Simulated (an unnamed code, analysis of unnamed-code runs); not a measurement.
# Migration in LaInO3 (Pnma): O_i by the interstitialcy path, charge −2, part 2 of 5

Aim: the barrier of one jump in LaInO3 (Pnma) at charge −2: O_i by the interstitialcy path. The model is a cell of 40 host atoms with 1 O put in; O is the atom that moves.

unnamed code; plane-wave PAW DFT, PBEsol; nudged elastic band between two relaxed defect structures at fixed charge in a uniform background.

So far: The structure; Relaxation of the start point, charge −2.

## 3. Relaxation of the end point, charge −2

Level of this step: plane-wave PAW DFT, PBEsol; relaxation of all atoms of a defect supercell at fixed charge in a uniform background (unnamed code).

The end point is relaxed in the same cell; its occupations differ from the start's, which matters only where levels are partly filled. A width of 0.01 eV lets levels that lie close at the Fermi energy share an electron.

A first try with fixed occupations did not converge, so this run has a small smearing.

File qm2.end_smeared/input.yaml:

```yaml
crystal:
  lattice:
    - [0.0, 8.21613204, 5.70050548]
    - [5.94293833, 0.0, 5.70050548]
    - [5.94293833, 8.21613204, 0.0]
  atoms:
    - { symbol: La, position: [0.16207004, 0.85537686, 0.08792996] }
    - { symbol: La, position: [0.66207004, 0.35537686, 0.58792996] }
    - { symbol: La, position: [0.35537686, 0.16207004, 0.39462314] }
[... 3 atom lines left out ...]
    - { symbol: La, position: [0.33792996, 0.64462314, 0.41207004] }
[... 2 atom lines left out ...]
    - { symbol: In, position: [0.75, 0.75, 0.25] }
    - { symbol: In, position: [0.25, 0.75, 0.75] }
[... 1 atom line left out ...]
    - { symbol: In, position: [0.0, 0.0, 0.5] }
[... 5 atom lines left out ...]
    - { symbol: O, position: [-0.0226, 1.1545, 0.6524] }
[... 4 atom lines left out ...]
    - { symbol: O, position: [0.59022654, 0.79222184, 0.15977346] }
[... 1 atom line left out ...]
    - { symbol: O, position: [0.52976201, 0.66527137, 0.53243594] }
[... 1 atom line left out ...]
    - { symbol: O, position: [0.66527137, 0.02976201, 0.27253069] }
[... 6 atom lines left out ...]
    - { symbol: O, position: [0.33472863, 0.97023799, 0.72746931] }
[... 3 atom lines left out ...]
    - { symbol: O, position: [0.21756406, 0.97746931, 0.22023799] }
[... 1 atom line left out ...]
    - { symbol: O, position: [0.205293, 0.909397, 0.544707] }
total_charge: -2
basis:
  ecutwfc: 420
  xc_grid: 2
hamiltonian:
  xc: pbesol
kpoints:
  mp_grid: { grid: [1, 1, 1] }
scf:
  occupations: { method: fermi_dirac, width: 0.01 }
  max_iter: 80
output:
  forces: true
relax:
  f_tol: 0.015
  max_steps: 70
  random_displacement: { amplitude: 0.03, seed: 7069 }
```

Started as:

```
$ dft run input.yaml --threads 4 --pin off --max-ram 7536MiB --backend cpu --events-out ev --progress --plain --runs-dir out
```

Numbers of over 12 decimals in the logs are rounded to 6 here.

What it wrote:

```text
[...]
Crystal: 41 atoms, lattice volume = 556.688 Å³
Basis set: ecut = 420 eV, 10867 PW (Γ), exchange–correlation on 144×120×144 points (8 copies of the dense FFT grid, shifted against one another)
Bands: 213, of which v1, the nominal top of the filled ones, is band 172 counted from 1 (171 counted from 0)
Symmetry: 1 space group operations
k-points: 1
[...]
SCF iter   1: F=—  HF=-107524.929761 eV  |F-HF|=—  |Δ(HF+E_count)|=         —  Δρ=3.98e-2  dr2=9.36e0  ethr=1.77e-3  ⟨swp⟩=5.0  Hψ=862  notcnv=0
[...]
SCF iter  15: F=-107523.321241 eV  HF=-107523.321243 eV  |F-HF|=1.09e-6  |Δ(HF+E_count)|=   1.58e-6  Δρ=1.24e-5  dr2=1.24e-6  ethr=1.09e-9  ⟨swp⟩=2.0  Hψ=587  notcnv=0
SCF 1 converged in 15 iterations: F = -107523.321241 eV  dr2 = 1.24e-6
[...]
max |Σ_I F_I| component: 5.31e-5 eV/Å
--- Relaxed structure (11 steps of the walk, 11 accepted, 0 SCFs on fresh bases) ---
  F+E_penalty+E_count = -107528.92465569 eV   max|allowed force component| = 6.447e-3 eV/Å
  atoms:
    - { symbol: La, position: [0.157030, 0.853025, 0.095200] }
    - { symbol: La, position: [0.654534, 0.354978, 0.587042] }
    - { symbol: La, position: [0.371378, 0.149317, 0.386410] }
    [... 3 atoms left out ...]
    - { symbol: La, position: [0.335060, 0.635238, 0.405370] }
    [... 2 atoms left out ...]
    - { symbol: In, position: [0.754434, 0.745440, 0.243429] }
    - { symbol: In, position: [0.255639, 0.757232, 0.743752] }
    [... 1 atom left out ...]
    - { symbol: In, position: [0.007052, 0.016329, 0.506506] }
    [... 10 atoms left out ...]
    - { symbol: O, position: [0.591174, 0.780702, 0.158244] }
    [... 1 atom left out ...]
    - { symbol: O, position: [0.541740, 0.666981, 0.532582] }
    [... 1 atom left out ...]
    - { symbol: O, position: [0.675199, 0.017407, 0.274233] }
    [... 6 atoms left out ...]
    - { symbol: O, position: [0.336770, 0.976810, 0.722026] }
    [... 5 atoms left out ...]
    - { symbol: O, position: [0.245005, 0.875144, 0.515671] }
[key lines of the parts left out:]
SCF converged after 7 iterations
Free energy (F): -107528.924656 eV
Fermi energy:    11.887761 eV
```

Elapsed: 31 s, on 4 threads of Arm Neoverse V2, shared host; peak memory 0.81 GiB.

The steps of the relaxation:

```
step  energy less that of the first step (eV)  largest force component (eV/Å)
   1                                   0.0000                          4.3191
   2                                  -2.2576                          2.8417
   3                                  -4.1044                          1.6077
   4                                  -4.8767                          1.0610
   5                                  -5.2683                          0.5096
   6                                  -5.3918                          0.1408
   7                                  -5.4552                          0.2145
   8                                  -5.5211                          0.2772
   9                                  -5.5995                          0.0781
  10                                  -5.6031                          0.0184
  11                                  -5.6034                          0.0064
```

The atoms that moved most (Å, from the sites as typed, ahead of the random displacement, the mean shift of all atoms taken out):

```
atom      dx      dy      dz  length
 O23   1.030   0.064   0.314   1.079
 O19  -0.188   0.361   0.619   0.741
 O29   0.068  -0.499  -0.095   0.512
 O41  -0.376   0.089   0.028   0.388
 O27   0.081   0.263   0.041   0.278
 O38   0.076  -0.201   0.071   0.226
In13   0.136   0.112   0.130   0.219
 O36  -0.087  -0.194   0.015   0.213
```

Neighbours of O41 at the end:

| atom | distance (Å) |
| --- | --- |
| In11 | 2.156 |
| In13 | 2.245 |
| La7 | 2.256 |
| La3 | 2.440 |
| O19 | 2.492 |
| O26 | 2.861 |
| O39 | 2.919 |
| O27 | 2.968 |
| O38 | 3.013 |

Numbers from this step:

* free energy: -107528.9247 eV
* largest move from the ideal geometry of this structure, a common shift of the far atoms taken out: 1.105 Å

The relaxation gained 5.603 eV and ended with a largest force component of 0.0064 eV/Å. The end lies within 1 meV of the start.

[end of part 2 of 5]

[Logs are printed without paths, hosts, clocks, repeated set-up lines and the standing remarks that a program may print on its own settings, such as how far it seeks lower states.]

[Hosts, paths, dates, database ids (printed as entryN), source tags and the programs' standing remarks are cut or masked in the printed files.]
